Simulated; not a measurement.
# Ta/BP/Ta: the effect of an inserted layer, part 4 of 7

What does a monolayer at the interface do to tunnelling in Ta/BP/Ta? Both electrodes are Ta bcc(001); the barrier is BP zinc blende(001) (B and B faces). In the first transport cell, after relaxation, the nearest pair of electrode and barrier is Ta–B at 2.46 Å, at a slant, at the lower face and Ta–B at 2.46 Å, at a slant, at the upper one. Added layers are forced onto the same net, whatever their own spacing. All share a net of side 3.31 Å, which strains the lower electrode by +0.0 % and the barrier by +2.9 %, against typed lattice constants near PBE's. The first steps treat the bulk electrodes alone.

PBE DFT, plane waves, PAW files (the session's first sound run).

So far, transmission at the Fermi level (a spin, zone mean): step 4 (transmission over a wide range of energy, inserted clean, atomic planes in the …) 0.0258; step 5 (conductance, inserted clean, atomic planes in the barrier 9) 0.0326.

## (6) Relaxation, 18 atoms, inserted 1 monolayer of Au at the left face

This step: PBE DFT, plane waves, PAW files.

System of this step: Ta/1 monolayer of Au/BP/Ta. The cell holds 18 atoms: 8 Ta, 1 Au, 5 B and 4 P. Its edges and angles: a = 3.310 Å, b = 3.310 Å, c = 39.104 Å, α = 90.0°, β = 90.0°, γ = 90.0°. Vacuum lies along c.

The new interface needs a relaxation of its own, since bond lengths at the faces set the dipole and the overlap. A short slab in vacuum serves: only the barrier and the layers next to it are taken over, and later cells can add or drop layers in the barrier's middle. The dipole correction removes the field that unlike faces would set up across the vacuum.

File input.yaml:

```yaml
crystal:
  lattice:
    - [3.31, 0.0, 0.0]
    - [0.0, 3.31, 0.0]
    - [0.0, 0.0, 39.1035485315]
  atoms:
    - { symbol: Ta, position: [0.5, 0.5, 0.2045850134] }
    - { symbol: Ta, position: [0.0, 0.0, 0.246908538] }
    - { symbol: Ta, position: [0.5, 0.5, 0.2892320627] }
    - { symbol: Ta, position: [0.0, 0.0, 0.3315555873] }
    - { symbol: Au, position: [0.5, 0.5, 0.3839277649] }
    - { symbol: B, position: [0.0, 0.0, 0.4120582042] }
    - { symbol: P, position: [0.5, 0.0, 0.4405611621] }
    - { symbol: B, position: [0.5, 0.5, 0.4690641199] }
    - { symbol: P, position: [0.0, 0.5, 0.4975670777] }
    - { symbol: B, position: [0.0, 0.0, 0.5260700355] }
    - { symbol: P, position: [0.5, 0.0, 0.5545729933] }
    - { symbol: B, position: [0.5, 0.5, 0.5830759511] }
    - { symbol: P, position: [0.0, 0.5, 0.6115789089] }
    - { symbol: B, position: [0.0, 0.0, 0.6400818667] }
    - { symbol: Ta, position: [0.5, 0.5, 0.6684444127] }
    - { symbol: Ta, position: [0.0, 0.0, 0.7107679373] }
    - { symbol: Ta, position: [0.5, 0.5, 0.753091462] }
    - { symbol: Ta, position: [0.0, 0.0, 0.7954149866] }
kpoints:
  mp_grid: { grid: [8, 8, 1] }
scf:
  occupations: { method: fermi_dirac, width: 0.1 }
  max_iter: 150
hamiltonian:
  xc: pbe
efield:
  axis: 3
  dipole_correction: true
relax:
  f_tol: 0.04
  max_steps: 60
output:
  forces: true
```

On the command line:

```console
> dft run input.yaml --threads 4 --pin off --max-ram 12288MiB --backend cpu --events-out ev --progress --plain --runs-dir out
```

Numbers of over 12 decimals in the logs are rounded to 6 here.

The log of the run:

```text
[...]
Crystal: 18 atoms, lattice volume = 428.422 Å³
Basis set: ecut = 420 eV, 8435 PW (Γ), exchange–correlation on 48×48×540 points (8 copies of the dense FFT grid, shifted against one another)
Bands: 97, of which v1, the nominal top of the filled ones, is band 79 counted from 1 (78 counted from 0)
Symmetry: 4 space group operations
[...]
k-points: 25 of 64
[...]
SCF iter   1: F=—  HF=-96406.887162 eV  |F-HF|=—  |Δ(HF+E_count)|=         —  Δρ=1.12e-2  dr2=5.07e1  ethr=1.77e-3  p=0.029 e·Å  D=1.21e-2 V/Å  ΔV_dip=-0.47 eV  dr2_dipole=5.49e1  V_vac-E_F(+/−)=3.62/4.09 eV  ⟨swp⟩=10.2  Hψ=12696  notcnv=0  defer=1
[...]
SCF iter   6: F=-96406.498776 eV  HF=-96406.498794 eV  |F-HF|=1.82e-5  |Δ(HF+E_count)|=   4.78e-6  Δρ=3.68e-5  dr2=2.94e-5  ethr=2.53e-8  p=0.002 e·Å  D=9.68e-4 V/Å  ΔV_dip=-0.04 eV  dr2_dipole=2.86e-7  V_vac-E_F(+/−)=3.97/4.01 eV  ⟨swp⟩=3.8  Hψ=9931  notcnv=0
[...]
SCF 1 converged in 6 iterations: F = -96406.498776 eV  dr2 = 2.94e-5
[...]
relax step   1: F+E_penalty+E_count = -96406.49877558 eV  Δ(F+E_penalty+E_count) = +0.000e0 eV  max|allowed force component| = 1.797e0 eV/Å  Δτ_max = 0.0000 Å  (6 SCF iters, dr2 threshold 4.00e-5 eV, accepted)
[...]
SCF iter   6: F=-96407.272111 eV  HF=-96407.272111 eV  |F-HF|=8.49e-7  |Δ(HF+E_count)|=   3.12e-7  Δρ=3.27e-5  dr2=7.77e-6  ethr=6.33e-8  p=0.004 e·Å  D=1.55e-3 V/Å  ΔV_dip=-0.06 eV  dr2_dipole=6.62e-7  V_vac-E_F(+/−)=3.83/3.89 eV  ⟨swp⟩=3.8  Hψ=9732  notcnv=0
[...]
SCF 2 converged in 6 iterations: F = -96407.272111 eV  dr2 = 7.77e-6
relax step   2: F+E_penalty+E_count = -96407.27211139 eV  Δ(F+E_penalty+E_count) = -7.733e-1 eV  max|allowed force component| = 9.914e-1 eV/Å  Δτ_max = 0.1949 Å  (6 SCF iters, dr2 threshold 1.00e-4 eV, accepted)
SCF iter   1: F=—  HF=-96407.876789 eV  |F-HF|=—  |Δ(HF+E_count)|=         —  Δρ=1.43e-2  dr2=8.82e0  ethr=3.10e-3  p=0.004 e·Å  D=1.55e-3 V/Å  ΔV_dip=-0.06 eV  dr2_dipole=3.74e-2  V_vac-E_F(+/−)=3.83/3.89 eV  ⟨swp⟩=6.2  Hψ=6988  notcnv=0
[...]
SCF iter   7: F=-96407.551051 eV  HF=-96407.551055 eV  |F-HF|=3.83e-6  |Δ(HF+E_count)|=   4.17e-8  Δρ=2.13e-5  dr2=8.26e-6  ethr=3.89e-8  p=0.002 e·Å  D=7.37e-4 V/Å  ΔV_dip=-0.03 eV  dr2_dipole=4.21e-7  V_vac-E_F(+/−)=3.82/3.85 eV  ⟨swp⟩=5.1  Hψ=8168  notcnv=0
[...]
SCF 3 converged in 7 iterations: F = -96407.551051 eV  dr2 = 8.26e-6
relax step   3: F+E_penalty+E_count = -96407.55105098 eV  Δ(F+E_penalty+E_count) = -2.789e-1 eV  max|allowed force component| = 4.488e-1 eV/Å  Δτ_max = 0.1912 Å  (7 SCF iters, dr2 threshold 6.14e-5 eV, accepted)
[...]
relax step   4: F+E_penalty+E_count = -96407.63016561 eV  Δ(F+E_penalty+E_count) = -7.911e-2 eV  max|allowed force component| = 1.952e-1 eV/Å  Δτ_max = 0.1939 Å  (7 SCF iters, dr2 threshold 4.13e-5 eV, accepted)
[...]
relax step   5: F+E_penalty+E_count = -96407.64244772 eV  Δ(F+E_penalty+E_count) = -1.228e-2 eV  max|allowed force component| = 1.129e-1 eV/Å  Δτ_max = 0.0746 Å  (7 SCF iters, dr2 threshold 7.21e-6 eV, accepted)
[...]
relax step   6: F+E_penalty+E_count = -96407.64525600 eV  Δ(F+E_penalty+E_count) = -2.808e-3 eV  max|allowed force component| = 4.554e-2 eV/Å  Δτ_max = 0.0223 Å  (6 SCF iters, dr2 threshold 2.41e-6 eV, accepted)
SCF iter   1: F=—  HF=-96407.645411 eV  |F-HF|=—  |Δ(HF+E_count)|=         —  Δρ=3.39e-4  dr2=4.20e-3  ethr=2.38e-5  p=0.001 e·Å  D=4.98e-4 V/Å  ΔV_dip=-0.02 eV  dr2_dipole=3.42e-4  V_vac-E_F(+/−)=3.81/3.83 eV  ⟨swp⟩=1.9  Hψ=3180  notcnv=0  defer=3
[...]
SCF iter   6: F=-96407.645424 eV  HF=-96407.645424 eV  |F-HF|=7.64e-8  |Δ(HF+E_count)|=   5.36e-8  Δρ=1.31e-6  dr2=4.65e-8  ethr=6.33e-11  p=0.001 e·Å  D=6.29e-4 V/Å  ΔV_dip=-0.02 eV  dr2_dipole=4.59e-8  V_vac-E_F(+/−)=3.81/3.84 eV  ⟨swp⟩=5.1  Hψ=8908  notcnv=0
SCF 7 converged in 6 iterations: F = -96407.645424 eV  dr2 = 4.65e-8
relax step   7: F+E_penalty+E_count = -96407.64542358 eV  Δ(F+E_penalty+E_count) = -1.676e-4 eV  max|allowed force component| = 7.498e-3 eV/Å  Δτ_max = 0.0038 Å  (6 SCF iters, accepted)
SCF converged after 6 iterations
Free energy (F): -96407.645424 eV
[...]
Internal energy: -96407.376129 eV  (E = F + TS)
E sigma→0 (E₀):  -96407.510776 eV
Entropy (-TS):   -0.269295 eV (-14.961 meV/atom)
Fermi energy:    8.281935 eV
Dipole field:    D = 0.000433 V/Å  (p = 0.001024 e·Å, saw-weighted, corrected)
Work function:   Φ+ = 3.8168 eV   Φ− = 3.8338 eV
[...]
--- Forces (eV/Å), atoms counted from 1 ---
  atom   1  Ta     0.00000000     0.00000000    -0.00128826
  atom   2  Ta     0.00000000     0.00000000    -0.00029363
  atom   3  Ta     0.00000000     0.00000000     0.00315919
  atom   4  Ta     0.00000000     0.00000000     0.00272531
  atom   5  Au     0.00000000     0.00000000    -0.00575934
  atom   6  B      0.00000000     0.00000000    -0.00120617
  atom   7  P      0.00000000     0.00000000     0.00423240
  atom   8  B      0.00000000     0.00000000    -0.00187149
  atom   9  P      0.00000000     0.00000000     0.00067360
  atom  10  B      0.00000000     0.00000000    -0.00031626
  atom  11  P      0.00000000     0.00000000     0.00099147
  atom  12  B      0.00000000     0.00000000    -0.00178131
  atom  13  P      0.00000000     0.00000000    -0.00408284
  atom  14  B      0.00000000     0.00000000     0.00495884
  atom  15  Ta     0.00000000     0.00000000     0.00455845
  atom  16  Ta     0.00000000     0.00000000    -0.00749566
  atom  17  Ta     0.00000000     0.00000000     0.00082439
  atom  18  Ta     0.00000000     0.00000000     0.00201803
  max |Σ_I F_I| component: 4.67e-5 eV/Å
--- Relaxed structure (7 steps of the walk, 7 accepted, 0 SCFs on fresh bases) ---
  F+E_penalty+E_count = -96407.64542358 eV   max|allowed force component| = 7.498e-3 eV/Å
  atoms:
    - { symbol: Ta, position: [0.5, 0.5, 0.217588] }
    - { symbol: Ta, position: [0.0, 0.0, 0.255787] }
    - { symbol: Ta, position: [0.5, 0.5, 0.297736] }
    - { symbol: Ta, position: [0.0, 0.0, 0.340866] }
    - { symbol: Au, position: [0.5, 0.5, 0.378253] }
    - { symbol: B, position: [0.0, 0.0, 0.408946] }
    - { symbol: P, position: [0.5, 0.0, 0.438801] }
    - { symbol: B, position: [0.5, 0.5, 0.468511] }
    - { symbol: P, position: [0.0, 0.5, 0.496964] }
    - { symbol: B, position: [0.0, 0.0, 0.525782] }
    - { symbol: P, position: [0.5, 0.0, 0.554261] }
    - { symbol: B, position: [0.5, 0.5, 0.582522] }
    - { symbol: P, position: [0.0, 0.5, 0.610498] }
    - { symbol: B, position: [0.0, 0.0, 0.642276] }
    - { symbol: Ta, position: [0.5, 0.5, 0.661555] }
    - { symbol: Ta, position: [0.0, 0.0, 0.705611] }
    - { symbol: Ta, position: [0.5, 0.5, 0.747298] }
    - { symbol: Ta, position: [0.0, 0.0, 0.785303] }
```

It took 2.1 min on 4 threads of AMD EPYC 7R32 (Zen 2), shared host; peak memory 1.7 GiB; 8 min of CPU time.

Step by step:

```
step  energy less that of the first step (eV)  largest force component (eV/Å)
   1                                   0.0000                          1.7968
   2                                  -0.7733                          0.9914
   3                                  -1.0523                          0.4488
   4                                  -1.1314                          0.1952
   5                                  -1.1437                          0.1129
   6                                  -1.1465                          0.0455
   7                                  -1.1466                          0.0075
```

Forces are held to the 4 operations that the run works with; a distortion that breaks them can't arise in this run.

The atoms that moved most (Å):

```
atom     dx     dy      dz  length
 Ta1  0.000  0.000   0.508   0.508
Ta18  0.000  0.000  -0.395   0.395
 Ta4  0.000  0.000   0.364   0.364
 Ta2  0.000  0.000   0.347   0.347
 Ta3  0.000  0.000   0.333   0.333
Ta15  0.000  0.000  -0.269   0.269
Ta17  0.000  0.000  -0.227   0.227
 Au5  0.000  0.000  -0.222   0.222
```

Numbers from this step:

- free energy: -96407.6454 eV
- Fermi energy: 8.282 eV

The largest force component on a free atom ends at 0.0075 eV/Å. At one or more of this run's solves the program warned of density in the dipole ramp over its bound, where dipole, forces and levels can be off.

(Continued in part 5 of 7.)

[Logs are printed without paths, hosts, clocks, repeated set-up lines and the standing remarks that a program may print on its own settings, such as how far it seeks lower states.]

[Hosts, paths, dates, database ids (printed as entryN), source tags and the programs' standing remarks are cut or masked in the printed files.]
